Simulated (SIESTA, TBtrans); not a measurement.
# Green-function transport: 5 atomic layers of ZnSe(001), Se-terminated, between Pd(100) leads (relaxed at zero bias, lead layers held), part 2 of 2

A study of how the conductance of 5 atomic layers of ZnSe(001), Se-terminated, between Pd(100) leads (relaxed at zero bias, lead layers held) changes with the level of theory. The current runs along the third cell vector; the first and last atoms are layers of the leads.

SIESTA 5.4.2 and TBtrans 5.4.2; PBE, numerical atomic orbitals (DZP), PseudoDojo norm-conserving files converted to PSML; other levels are named step by step (the session's first sound run).

So far, conductance (G₀): step 5 (transmission at zero bias, case PBE, DZP, periodic) 0.276. Also open channels of the lead: step 5 3.16.

In doubt: a PseudoDojo file used here is known to give poor structures and forces (steps 6, 7), which bears on pressures, cells, forces and phonons.

## 6. The junction at zero bias, case basis SZP

This step: PBE, numerical atomic orbitals (SZP), PseudoDojo norm-conserving files converted to PSML; periodic run of the junction (SIESTA 5.4.2).

Changed here: basis SZP. A smaller basis is cheaper as a rule and a larger one more complete; the conductance shows what that is worth. The electrode was run again at this level first.

The input, DEV.fdf:

```
SystemLabel DEV
NumberOfAtoms 31
NumberOfSpecies 3
%block ChemicalSpeciesLabel
  1 46 Pd
  2 34 Se
  3 30 Zn
%endblock ChemicalSpeciesLabel
LatticeConstant 1.0 Ang
%block LatticeVectors
  3.940000 0.000000 0.000000
  0.000000 3.940000 0.000000
  0.000000 0.000000 33.135640
%endblock LatticeVectors
AtomicCoordinatesFormat Ang
%block AtomicCoordinatesAndAtomicSpecies
  0.000000 0.000000 0.985000 1
  1.970000 1.970000 0.985000 1
  1.970000 0.000000 2.955000 1
  0.000000 1.970000 2.955000 1
  0.000000 0.000000 4.925000 1
  1.970000 1.970000 4.925000 1
  1.970000 0.000000 6.895000 1
  0.000000 1.970000 6.895000 1
  -0.000000 0.000000 8.887994 1
  1.970000 1.970000 8.823023 1
  1.970000 -0.000000 10.749972 1
  -0.000000 1.970000 10.914048 1
  0.000000 -0.000000 12.601397 2
  1.970000 -0.000000 14.110800 3
  1.970000 1.970000 15.583261 2
  0.000000 1.970000 17.054998 3
  0.000000 0.000000 18.565119 2
  1.970000 -0.000000 20.250161 1
  -0.000000 1.970000 20.414387 1
  0.000000 0.000000 22.276835 1
  1.970000 1.970000 22.340901 1
  1.970000 -0.000000 24.275267 1
  -0.000000 1.970000 24.268308 1
  0.000000 0.000000 26.240640 1
  1.970000 1.970000 26.240640 1
  1.970000 0.000000 28.210640 1
  0.000000 1.970000 28.210640 1
  0.000000 0.000000 30.180640 1
  1.970000 1.970000 30.180640 1
  1.970000 0.000000 32.150640 1
  0.000000 1.970000 32.150640 1
%endblock AtomicCoordinatesAndAtomicSpecies
XC.Functional GGA
XC.Authors PBE
PAO.BasisSize SZP
PAO.EnergyShift 0.01 Ry
PAO.SplitNorm 0.15
Mesh.Cutoff 300 Ry
ElectronicTemperature 300 K
Spin non-polarized
MaxSCFIterations 200
SCF.MustConverge true
SCF.DM.Tolerance 0.0001
SCF.H.Tolerance 0.001 eV
SCF.Mixer.Method Pulay
SCF.Mixer.Weight 0.05
SCF.Mixer.History 10
WriteMullikenPop 1
%block kgrid.MonkhorstPack
  8 0 0 0.0
  0 8 0 0.0
  0 0 2 0.0
%endblock kgrid.MonkhorstPack
%block TS.Elecs
  Left
  Right
%endblock TS.Elecs
%block TS.Elec.Left
  HS ELEC.TSHS
  DM-init bulk
  chemical-potential Left
  semi-inf-direction -A3
  electrode-position 1
  bulk true
  Eta 0.0001 eV
  Out-of-core true
  tbt.Out-of-core false
%endblock TS.Elec.Left
%block TS.Elec.Right
  HS ELEC.TSHS
  DM-init bulk
  chemical-potential Right
  semi-inf-direction +A3
  electrode-position end -1
  bulk true
  Eta 0.0001 eV
  Out-of-core true
  tbt.Out-of-core false
%endblock TS.Elec.Right
%block TS.ChemPots
  Left
  Right
%endblock TS.ChemPots
%block TS.ChemPot.Left
  mu V/2
  contour.eq
    begin
      C-Left
      T-Left
    end
%endblock TS.ChemPot.Left
%block TS.Contour.C-Left
  part circle
  from -150.0 eV + V/2 to -10 kT + V/2
  points 40
  method g-legendre
%endblock TS.Contour.C-Left
%block TS.Contour.T-Left
  part tail
  from prev to inf
  points 10
  method g-fermi
%endblock TS.Contour.T-Left
%block TS.ChemPot.Right
  mu -V/2
  contour.eq
    begin
      C-Right
      T-Right
    end
%endblock TS.ChemPot.Right
%block TS.Contour.C-Right
  part circle
  from -150.0 eV - V/2 to -10 kT - V/2
  points 40
  method g-legendre
%endblock TS.Contour.C-Right
%block TS.Contour.T-Right
  part tail
  from prev to inf
  points 10
  method g-fermi
%endblock TS.Contour.T-Right
TS.Elecs.Neglect.Principal true
TS.Contours.Eq.Pole 2.5 eV
%block TS.Contours.nEq
  neq
%endblock TS.Contours.nEq
%block TS.Contour.nEq.neq
  part line
  from -|V|/2 - 5 kT to |V|/2 + 5 kT
  delta 0.02 eV
  method mid-rule
%endblock TS.Contour.nEq.neq
Diag.ParallelOverK true
SaveElectrostaticPotential true
DM.UseSaveDM true
SolutionMethod diagon
TS.HS.Save true
```

Started as:

```
> OMP_NUM_THREADS=1 mpirun -n 4 siesta DEV.fdf > szp.scf0.out
```

The job ended after 4.8 min (4 MPI ranks of Arm Neoverse V2, shared host; peak memory 1.3 GiB).

Numbers from this step:

```yaml
free_energy: -117088.8248 eV
fermi_energy: -5.085 eV
orbitals: 406
lead_step: -0.003345 eV
```

Counted from each run's Fermi level, the end layer's on-site energies lie 0.0033 eV from those of the bulk electrode, a small step on average.

## 7. Transmission at zero bias, case basis SZP

This step: PBE, numerical atomic orbitals (SZP), PseudoDojo norm-conserving files converted to PSML; Hamiltonian of the periodic cell between leads' self-energies (TBtrans 5.4.2).

The input, TBT.fdf:

```
TS.Voltage 0 eV
TBT.HS DEV.TSHS
%block TBT.k
  14 0 0 0.0
  0 14 0 0.0
  0 0 1 0.0
%endblock TBT.k
%block TBT.Contour.line
  from -1.02 eV to 1.02 eV
  delta 0.04 eV
  method mid-rule
%endblock TBT.Contour.line
TBT.T.Bulk true
TBT.DOS.Gf true
TBT.T.Eig 0
TBT.Elecs.Eta 0.0001 eV
%include DEV.fdf
```

Started as:

```
> OMP_NUM_THREADS=1 mpirun -n 4 tbtrans TBT.fdf > szp.tbt0.out
```

Wall time 2.3 min (4 MPI ranks); peak memory 0.2 GiB.

Numbers from this step:

```
transmission at the Fermi level : 0.2387
open channels of the lead       : 3.078
conductance                     : 0.2432 G₀
conductance per area            : 1.21e14 S/m²
```

One spin. Transmission against energy, zero at the Fermi level:

energy (eV), transmission and a bar from the least value:
```
   -1.000      0.088 ######
   -0.960      0.090 ######
   -0.880      0.114 #########
   -0.840      0.116 #########
   -0.800      0.124 ##########
   -0.720      0.115 #########
   -0.680      0.117 #########
   -0.640      0.126 ###########
   -0.560      0.174 #################
   -0.520      0.187 ##################
   -0.440      0.169 ################
   -0.400      0.202 ####################
   -0.360      0.209 #####################
   -0.280      0.253 ###########################
   -0.240      0.268 #############################
   -0.200      0.268 #############################
   -0.120      0.238 #########################
   -0.080      0.270 #############################
   -0.040      0.276 ##############################
    0.000      0.239 #########################
    0.040      0.233 ########################
    0.080      0.190 ###################
    0.120      0.183 ##################
    0.200      0.153 ##############
    0.240      0.125 ##########
    0.280      0.107 ########
    0.360      0.103 ########
    0.400      0.076 ####
    0.440      0.083 #####
    0.520      0.050 #
    0.560      0.048 #
    0.640      0.044 
    0.680      0.043 
    0.720      0.044 
    0.800      0.044 
    0.840      0.044 
    0.880      0.045 
    0.960      0.046 
    1.000      0.047
```

The conductance is 0.243 G0, 12 % under that of the case PBE, DZP, periodic. Per area that is a resistance of 0.00824 Ω µm², or 7.58 fΩ m² once the contact resistance of the lead's 3.059 channels (thermal mean) is taken off.

## 8. The ladder of levels

This step: transmission of one junction over levels of basis, functional and code, with cost (SIESTA post-processed).

The levels are set side by side. They share one geometry, unless a row names other leads, so they differ by the settings that each row names.

Times from shared hosts. Ladder, by row:

| level | program | T at E_F, sum over listed spins | conductance (G0) | r.m.s. of T(E) from the first row | core-minutes, all zero-bias steps |
| --- | --- | --- | --- | --- | --- |
| PBE, DZP, periodic | TBtrans | 0.2561 | 0.2761 | 0 | 75.26 |
| basis SZP | TBtrans | 0.2387 | 0.2432 | 0.04179 | 29.16 |

1e-10 stands for smaller values and for energies where a level's lead has no channel. Table of transmission by energy, zero at the Fermi level:

| energy (eV) | PBE, DZP, periodic | basis SZP |
| --- | --- | --- |
| -1.000 | 0.114 | 0.0881 |
| -0.920 | 0.132 | 0.103 |
| -0.880 | 0.140 | 0.114 |
| -0.840 | 0.164 | 0.116 |
| -0.800 | 0.127 | 0.124 |
| -0.720 | 0.151 | 0.115 |
| -0.640 | 0.168 | 0.126 |
| -0.600 | 0.193 | 0.142 |
| -0.520 | 0.227 | 0.187 |
| -0.440 | 0.238 | 0.169 |
| -0.360 | 0.298 | 0.209 |
| -0.320 | 0.302 | 0.227 |
| -0.240 | 0.334 | 0.268 |
| -0.160 | 0.316 | 0.253 |
| -0.120 | 0.297 | 0.238 |
| -0.080 | 0.323 | 0.270 |
| -0.040 | 0.317 | 0.276 |
| 0.000 | 0.256 | 0.239 |
| 0.040 | 0.270 | 0.233 |
| 0.120 | 0.193 | 0.183 |
| 0.160 | 0.202 | 0.180 |
| 0.240 | 0.153 | 0.125 |
| 0.320 | 0.0972 | 0.0887 |
| 0.360 | 0.130 | 0.103 |
| 0.440 | 0.116 | 0.0827 |
| 0.520 | 0.0751 | 0.0501 |
| 0.600 | 0.0721 | 0.0454 |
| 0.640 | 0.0719 | 0.0444 |
| 0.720 | 0.0735 | 0.0436 |
| 0.800 | 0.0758 | 0.0435 |
| 0.880 | 0.0799 | 0.0447 |
| 0.920 | 0.0824 | 0.0454 |
| 1.000 | 0.0876 | 0.0468 |

## 9. Summary of results

```json
{
 "conductance, PBE, DZP, periodic": "0.276 G₀",
 "conductance, basis SZP": "0.243 G₀",
 "largest force component left on a free atom in the relaxation shown, at its settings": "0.0871 eV/Å"
}
```

**Reading.** The conductance is 0.276 G0 by PBE, DZP, periodic and spans 0.243 (basis SZP) to 0.276 G0 (PBE, DZP, periodic) over the 2 levels of the ladder counted here; side tests aren't counted. So the choice hardly matters here. In the case PBE, DZP, periodic the junction passes 8.7 % of what the lead's channels allow. Among rungs that give a conductance the cost spans 29 to 75 core-minutes on shared hosts, where costs within about 30 % count as alike and the number of cycles enters too; no other level comes within 10 % of the conductance by PBE, DZP, periodic. In the case basis SZP T(E) doesn't run one way near the Fermi level; it lies from 0.19 to 0.28 within 0.08 eV. The transverse mesh and the energy step were not refined, so the conductance is not shown to be converged. The barrier is strained to the lead's lattice, with one termination and registry; semilocal functionals give it too small a gap. Of the session's 8 records, 1 is not shown: repeated electrode runs and relaxations, cycles of the same form as earlier ones, some side tests of settings, or summaries that rest on unsound runs.

[Logs are printed without paths, hosts, clocks, repeated set-up lines and the standing remarks that a program may print on its own settings, such as how far it seeks lower states.]

[Hosts, paths, dates, database ids (printed as entryN), source tags and the programs' standing remarks are cut or masked in the printed files.]
